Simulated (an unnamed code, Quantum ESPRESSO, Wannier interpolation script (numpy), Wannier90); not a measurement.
# free-standing square Re monolayer, spacing 3.069 A: intrinsic Hall effects, part 3 of 3

Aim: the intrinsic anomalous Hall and Nernst conductivities of free-standing square Re monolayer, spacing 3.069 A, and how far they are converged.

unnamed code; PBEsol with U = 1 eV on Re, plane waves, spinors with spin–orbit coupling; Wannier interpolation.

So far. Step 4 (Sums over the zone): On the meshes from coarse to fine the spin Hall component z:xy at 200 K reads -0.549, -0.553 and -0.554 (hbar/e) e²/h. The last step changes it by under 1 %, so at the Fermi energy the sum has settled for this model. Step 5 (The same on the program's own minimised functions): On the same mesh the Hall value goes from -0.387 to -0.947 e²/h, a change of 145 %, so this choice matters. The Nernst value goes from -1.5 to -1.3 nA/K.

## (6) A variant

Level of this step: Wannier interpolation of PBEsol+U plane-wave DFT on spinors with spin-orbit coupling, norm-conserving fully relativistic potentials; rigid bands, intrinsic parts; majority spin along the axis (Wannier interpolation script (numpy)).

One choice of the model is changed to see whether the results hang on it: a narrow outer window.

File berry.in:

```
seed = w
model = projections
fermi_energy = -0.78520
temperature = 200
threads = 2
electrons = 7
moments = -0.000 0.000 2.358
meshes = 55 55 1  115 115 1
reduce_mesh = true
frozen_window = -6.7 2.21
subspace_iterations = 15
spread_steps = 150
start = atomic
broadening = 0.2
outer_window = -6.7 8.14
bands_file = bands.tsv
path = 0 0 0  0 0.5 0  0.5 0.5 0  0 0 0
check_window = 1.5
```

Started as:

```bash
> python berry.py berry.in
```

The log of the run:

```text
Wannier interpolation of Berry-phase quantities

 bands 164, functions 18, k-points 25 (5 5 1), neighbours 6
 states in the outer window: 20 to 23; frozen: 11 to 13
 subspace: Omega_I = 34.7041 A^2 after 15 iterations; least singular value of the projections 2.24e-13; spread descent 150 steps; share on the trial orbitals 0.9496
 total spread 65.5465 A^2
   n      centre (A)                     spread (A^2)
   1   -0.0056    0.0157    6.8533     3.3340
   2   -0.0284    0.0541    7.0435     4.7309
   3    0.0030    0.0110    7.3498     4.8759
   4    0.1612    0.1980    4.1024     4.7572
   5    0.3156   -0.1735    6.8577     7.8811
   6   -0.0004   -0.0784    8.2833     9.5667
[...]
sums are averaged over 16 operations of the point group (8 with time reversal)
 Fermi level of the model for 7 electrons at 200 K: -0.8605 eV (-75 meV from the typed one)

 bands on the path within 1.5 eV of the Fermi level: miss against the run's own, r.m.s. 60.2 meV, largest 257 meV (429 levels)
 model ready after 3 s

 anomalous Hall conductivity at the Fermi level (S/cm)
   mesh            T = 0: yz          zx          xy    |  T: yz          zx          xy       seconds   points summed
   55   55    1          0.0         0.0      -249.9  |         0.0         0.0      -273.2       1.0      3025
  115  115    1          0.0         0.0       -19.0  |         0.0         0.0       -51.8       0.6      1950
 mesh 55 55 1: spin Hall z:xy x:yz y:zx     -53.9      12.7     165.6; orbital     403.1     -55.1     152.4; Nernst   0.000   0.000   0.110
 mesh 115 115 1: spin Hall z:xy x:yz y:zx    -177.5      13.3     151.6; orbital     314.4     -54.1     162.9; Nernst   0.000   0.000  -0.574
 largest part removed by the averaging on the shifted mesh 55 55 1 (noise of model and mesh): ahc 2, shc 72, ohc 83

 at the Fermi level, T = 200 K: states below 6.999, density of states 1.857 /eV a cell
 anomalous Nernst conductivity yz zx xy (A/(m K)):     0.000     0.000    -0.574
 plasma energies xx yy zz (eV):    3.263    3.263    0.000
 spin moment of the model (muB):    0.000    0.000    3.733
 orbital moment about the atoms (muB):   0.0000   0.0000   0.2620
 spin Hall conductivity ((hbar/e) S/cm); rows current, columns field
   x         0.0        0.0        0.0
             0.0        0.0       13.3
             0.0     -151.6        0.0
   y         0.0        0.0      -13.3
             0.0        0.0        0.0
           151.6        0.0        0.0
   z         0.0     -177.5        0.0
           177.5        0.0        0.0
             0.0        0.0        0.0
 orbital (atom-centred) Hall conductivity ((hbar/e) S/cm); rows current, columns field
   x         0.0        0.0        0.0
             0.0        0.0      -54.1
             0.0     -162.9        0.0
   y         0.0        0.0       54.1
             0.0        0.0        0.0
           162.9        0.0        0.0
   z         0.0      314.4        0.0
          -314.4        0.0        0.0
             0.0        0.0        0.0
[...]
done after 5 s
```

It took 5.2 s on 2 threads of Arm Neoverse V1, shared host; peak memory 0.35 GiB.

Read from the output:

```yaml
gauge_invariant_spread: 34.70 Å²
miss_along_the_path_near_the_fermi_energy_r_m_s: 0.06020 eV
miss_along_the_path_near_the_fermi_energy_largest: 0.2568 eV
total_spread: 65.55 Å²
```

The miss along the path goes from 34 to 60 meV r.m.s. That is beyond the limits, so its sums don't count.

## (7) A changed input

One choice of the model is changed to see whether the results hang on it: a long subspace iteration.

berry.in: that of step 6 with these lines changed.

```diff
@@ -9,4 +9,4 @@
 reduce_mesh = true
+outer_window = -6.7 36.62
 frozen_window = -6.7 2.21
-subspace_iterations = 15
 spread_steps = 150
@@ -14,3 +14,3 @@
 broadening = 0.2
-outer_window = -6.7 8.14
+subspace_iterations = 120
 bands_file = bands.tsv
```

Started as:

```bash
> python berry.py berry.in
```

The log of the run:

```text
Wannier interpolation of Berry-phase quantities

 bands 164, functions 18, k-points 25 (5 5 1), neighbours 6
 states in the outer window: 124 to 155; frozen: 11 to 13
 subspace: Omega_I = 18.8130 A^2 after 103 iterations; least singular value of the projections 1.33e-01; spread descent 150 steps; share on the trial orbitals 0.9503
 total spread 24.1086 A^2
   n      centre (A)                     spread (A^2)
   1    0.0493    0.1701    6.1409     1.6830
   2    0.5481   -0.5764    7.0769     1.2689
   3    0.2143    0.4028    7.7470     1.5406
   4   -0.0207   -0.1353    7.9096     1.5346
   5   -0.4707    0.4844    6.8543     1.2247
   6   -0.5811   -0.5681    6.9855     1.2670
[...]
sums are averaged over 16 operations of the point group (8 with time reversal)
 Fermi level of the model for 7 electrons at 200 K: -0.8749 eV (-90 meV from the typed one)

 bands on the path within 1.5 eV of the Fermi level: miss against the run's own, r.m.s. 37.9 meV, largest 198 meV (431 levels)
 model ready after 21 s

 anomalous Hall conductivity at the Fermi level (S/cm)
   mesh            T = 0: yz          zx          xy    |  T: yz          zx          xy       seconds   points summed
   55   55    1          0.0         0.0       -77.1  |         0.0         0.0      -103.4       0.9      3025
  115  115    1          0.0         0.0       -65.1  |         0.0         0.0       -97.1       0.6      1950
 mesh 55 55 1: spin Hall z:xy x:yz y:zx    -156.0      22.6     142.8; orbital     203.5     -77.5       1.5; Nernst   0.000   0.000  -0.963
 mesh 115 115 1: spin Hall z:xy x:yz y:zx    -155.8      22.6     142.9; orbital     203.8     -77.6       1.6; Nernst   0.000   0.000  -0.944
 largest part removed by the averaging on the shifted mesh 55 55 1 (noise of model and mesh): ahc 0, shc 8, ohc 6

 at the Fermi level, T = 200 K: states below 7.000, density of states 1.885 /eV a cell
 anomalous Nernst conductivity yz zx xy (A/(m K)):     0.000     0.000    -0.944
 plasma energies xx yy zz (eV):    3.712    3.712    0.000
 spin moment of the model (muB):    0.000    0.000    3.727
 orbital moment about the atoms (muB):   0.0000   0.0000   0.2607
 spin Hall conductivity ((hbar/e) S/cm); rows current, columns field
   x         0.0        0.0        0.0
             0.0        0.0       22.6
             0.0     -142.9        0.0
   y         0.0        0.0      -22.6
             0.0        0.0        0.0
           142.9        0.0        0.0
   z         0.0     -155.8        0.0
           155.8        0.0        0.0
             0.0        0.0        0.0
 orbital (atom-centred) Hall conductivity ((hbar/e) S/cm); rows current, columns field
   x         0.0        0.0        0.0
             0.0        0.0      -77.6
             0.0       -1.6        0.0
   y         0.0        0.0       77.6
             0.0        0.0        0.0
             1.6        0.0        0.0
   z         0.0      203.8        0.0
          -203.8        0.0        0.0
             0.0        0.0        0.0
[...]
done after 23 s
```

Elapsed: 23 s, on 2 threads; peak memory 0.35 GiB.

This step gave:

* gauge-invariant spread: 18.81 Å²
* miss along the path near the Fermi energy, r.m.s.: 0.03787 eV
* miss along the path near the Fermi energy, largest: 0.1976 eV
* total spread: 24.11 Å²

On the same mesh the Hall value goes from -0.387 to -0.351 e²/h, a change of 9.3 %. The Nernst value goes from -1.5 to -1.3 nA/K.

## (8) What came out

```
state                                                     : ferromagnetic
anomalous Hall conductivity at 200 K, σ_xy                : -0.397 e²/h
anomalous Nernst conductivity at 200 K, α_xy              : -1.38 nA/K
spin Hall conductivity z:xy (spin:current,field) at 200 K : -0.554 (hbar/e) e²/h
Wannier functions                                         : 18, miss along the path 34 meV r.m.s. near the Fermi energy
```

At 200 K the intrinsic Hall conductivity of the sheet is -0.397 e²/h (in doubt, see below). The spin Hall conductivity z:xy is -0.554 (hbar/e) e²/h. Within ±1.0 eV this spin Hall component is largest in size, about -0.77, with the Fermi energy shifted by 0.65 eV, and it changes sign in that range; away from zero shift the mesh wasn't checked. Two sets of Wannier functions give Hall values 59 % apart on the same mesh, more than the last mesh step, so the model limits the accuracy; the Wannier mesh, the windows and the projections are the settings to tighten. In doubt: the Hall value (on a common mesh another Wannier model of this state gives -0.947 against -0.387 for one component). A shift of the Fermi energy by ±0.1 eV moves the largest component between -1.44 and -0.293 e²/h, so doping, disorder or another functional can change it much. The curve is so steep there that the model's miss of 34 meV alone stands for about 0.23 e²/h. The curvature is concentrated in small spots (up to 220 Å² on the map), which is why the sums need dense meshes. In the results only the spin Hall component with the spin along the moments is given; where spin–orbit splittings are small, it also hangs on the damping of close pairs (0.02 eV here). Only the intrinsic part is computed; wherever there are carriers, scattering adds side-jump and skew parts of either sign. The typed magnetic state was kept; it was not shown to be the lowest, and a real sample may order otherwise. The atoms were not relaxed.

[Logs and program files are shortened in this print: banners, set-up blocks, solver, clock and traceback lines can be left out without a mark of their own.]

[Logs are printed without paths, hosts, clocks, repeated set-up lines and the standing remarks that a program may print on its own settings, such as how far it seeks lower states.]

[Hosts, paths, dates, database ids (printed as entryN), source tags and the programs' standing remarks are cut or masked in the printed files.]

[Where a cell is said to come from a database of computed structures, the database is the Materials Project.]

[Lattice constants of own cells that a recipe calls measured were typed without a cited source.]

[This study's Quantum ESPRESSO runs used version 7.5.]
